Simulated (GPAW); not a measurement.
# WSi2As4 monolayer: simulated STM images, part 2 of 2

Wanted: filled- and empty-state images of WSi2As4 monolayer, with its work function.

GPAW 26.7.0; GPAW, PAW setups; layer in a repeated cell with vacuum, relaxation of atoms and in-plane cell (the session's first sound run).

So far. Step 2 (Relaxing the atoms): The relaxation lowered the energy of the cell by 1.66 eV (energies extrapolated to zero smearing; the optimiser's log prints free energies). The largest force left on a free atom is 0.0017 eV/Å.

**3. The slab's potential (continued)**

Level of this step: GPAW, PAW setups; slab in vacuum (GPAW).

Local density of states summed over the bias window over a1 and a2. Sample bias 1 V, constant height 3.0 Å over the top atom.

Ten even steps from '_' (1.69 × 1e-5 arbitrary) to '@' (2.66 × 1e-5 arbitrary):
```
######**++++====----====++++**######
####**++==----::::::----==++**######
##**++==--::........::--==++**######
**++==--::..______..::--==++**######
**++--::..________..::--++**########
++==--..__________..--==++####%%####
++==::..________..::==++**##%%%%##**
++--::..______..::--++**##%%%%%%##**
++--::........::--++**##%%@@@@%%##**
++==--::::::--==++**##%%@@@@@@%%##**
++==--------==++**##%%@@@@@@@@%%##**
++++======++++**##%%@@@@@@@@@@%%##**
**++++++++**####%%@@@@@@@@@@@@%%####
**********####%%%%@@@@@@@@@@%%%%####
############%%%%%%%%%%%%%%%%%%%%####
####################################
##############************##########
########****++++++++++++++****######
```
Columns: a1 from 0 to 0.944; rows upwards: a2 from 0 to 0.944.

The layer is gapped, so the Fermi level lies somewhere inside the gap, set by smearing and numerics, and these work functions are no property of the material; the band edges below the vacuum level are. The potential is flat to 4.2e-5 eV/Å where it is read, so the vacuum is wide enough.

**4. A changed run**

One more run, with changed settings.

run.py reads:

```python
import json
import numpy as np
from ase import Atoms
from gpaw import GPAW, PW

slab = Atoms(
    ['As', 'Si', 'As', 'W', 'As', 'Si', 'As'],
    positions=[
        [-0.00000, 0.00000, 9.00000],
        [-0.00000, 2.08655, 10.12545],
        [-0.00000, 2.08655, 12.50330],
        [-0.00000, 0.00000, 13.99987],
        [-0.00000, 2.08655, 15.49644],
        [-0.00000, 2.08655, 17.87429],
        [-0.00000, 0.00000, 18.99974]],
    cell=[[3.61402, 0.0, 0.0], [-1.80701, 3.12983, 0.0], [0.0, 0.0, 27.9997]],
    pbc=[True, True, False])

slab.calc = GPAW(mode=PW(100), xc='PBE', kpts={'size': (9, 9, 1), 'gamma': True},
                 occupations={'name': 'fermi-dirac', 'width': 0.05}, nbands='200%',
                 convergence={'density': 1e-05}, maxiter=100,
                 poissonsolver={'dipolelayer': 'xy'},
                 symmetry={'tolerance': 1e-3}, txt='slab.txt')
result = {}
energy = slab.get_potential_energy()
fermi = slab.calc.get_fermi_level()
v = slab.calc.get_electrostatic_potential().mean((0, 1)) - fermi
n = slab.calc.get_pseudo_density().mean((0, 1))
L = slab.cell[2, 2]
z = np.arange(len(v)) * L / len(v)
low, high = slab.positions[:, 2].min(), slab.positions[:, 2].max()
below, above = np.interp([low - 6.8, high + 6.8], z, v)
slopes = [np.interp(x, z, np.gradient(v, z)) for x in (low - 6.8, high + 6.8)]
eps = np.array([[slab.calc.get_eigenvalues(k, s) for k in range(len(slab.calc.get_ibz_k_points()))]
                for s in range(slab.calc.get_number_of_spins())]) - fermi
top, bottom = eps[eps < 0].max(), eps[eps > 0].min()
dipole = slab.get_dipole_moment()[2]
print(f'energy {energy:.4f} eV, Fermi level {fermi:.4f} eV, dipole {dipole:.5f} e A')
print(f'potential 6.8 A off the faces, from the Fermi level: lower {below:.4f} eV, upper {above:.4f} eV')
print(f'slope of the potential there: lower {slopes[0]:.5f}, upper {slopes[1]:.5f} eV/A')
print(f'nearest levels on the mesh: {top:.4f} and {bottom:.4f} eV')
print('magnetic moment', round(slab.get_magnetic_moment(), 3))
result.update(energy=energy, fermi=fermi, dipole=dipole, below=below, above=above, slopes=slopes, edges=[top, bottom],
              z=z.tolist(), v=v.tolist(), n=n.tolist(), positions=slab.positions.tolist(),
              forces=slab.get_forces(apply_constraint=False).tolist(), moments=slab.get_magnetic_moments().tolist())
json.dump(result, open('result.json', 'w'))
```

Launch:

```
$ OMP_NUM_THREADS=1 OPENBLAS_NUM_THREADS=1 python run.py
```

Output:

```text
energy -30.1991 eV, Fermi level 0.9190 eV, dipole 0.00073 e A
potential 6.8 A off the faces, from the Fermi level: lower 4.5058 eV, upper 4.4920 eV
slope of the potential there: lower -0.00628, upper 0.00629 eV/A
nearest levels on the mesh: -0.2582 and 0.2038 eV
magnetic moment 0.0
```

Wall time 14 s (1 thread of Arm Neoverse V1, shared host); peak memory 0.14 GiB.

The run finished. A setting was moved off its sound value on purpose, so it serves as a test and not as the result.

The fault put into the input: a cutoff far too low (ecut = 100).

Side by side:

```
                    quantity  this run  sound run  difference
    upper work function (eV)    4.4920     4.4403      0.0516
    lower work function (eV)    4.5058     4.4540      0.0518
upper ionisation energy (eV)    4.7501     4.7909     -0.0407
```

One result that differs is the lower work function, 4.51 eV against 4.45 eV.

**5. What came out**

* work function, upper and lower face (Fermi level placed in the gap by the smearing): 4.440 and 4.454 eV
* ionisation energy from the upper face (highest filled level on the mesh): 4.79 eV
* electron affinity from the upper face (lowest empty Kohn-Sham level on the mesh): 4.08 eV
* dipole along the normal: 7.2e-4 e Å
* corrugation at -1 V: 0.271 Å
* corrugation at 1 V: 0.189 Å

**Reading.** The corrugation at constant current is largest at -1 V, where the tip height varies by 0.27 Å over the cell. Negative sample bias images filled states, positive bias empty ones. The levels nearest the Fermi level on the mesh lie 0.711 eV apart, so the slab is gapped there: the smearing puts the Fermi level inside the gap, and from either face the ionisation energy is the work function plus 0.35 eV. Both are Kohn-Sham levels on the mesh, and semilocal gaps are too small, so the affinity tends to come out too large and the ionisation energy too small. The images are of Tersoff-Hamann type: an s-wave tip, no tip-sample forces, heights closer than in a microscope. With elements this heavy, spin-orbit coupling can move band edges by tenths of an eV. Biases count from a Fermi level whose place in the gap is arbitrary, so only their reach past the band edges has a meaning. The small printed dipole stands for a step of -11 meV from the lower to the upper face, and the probes find -14 meV; values this small are near the numerical noise of both. The layer's cell and atoms come from the relaxation; spin-orbit coupling and temperature are left out.

[Logs are printed without paths, hosts, clocks, repeated set-up lines and the standing remarks that a program may print on its own settings, such as how far it seeks lower states.]

[Hosts, paths, dates, database ids (printed as entryN), source tags and the programs' standing remarks are cut or masked in the printed files.]
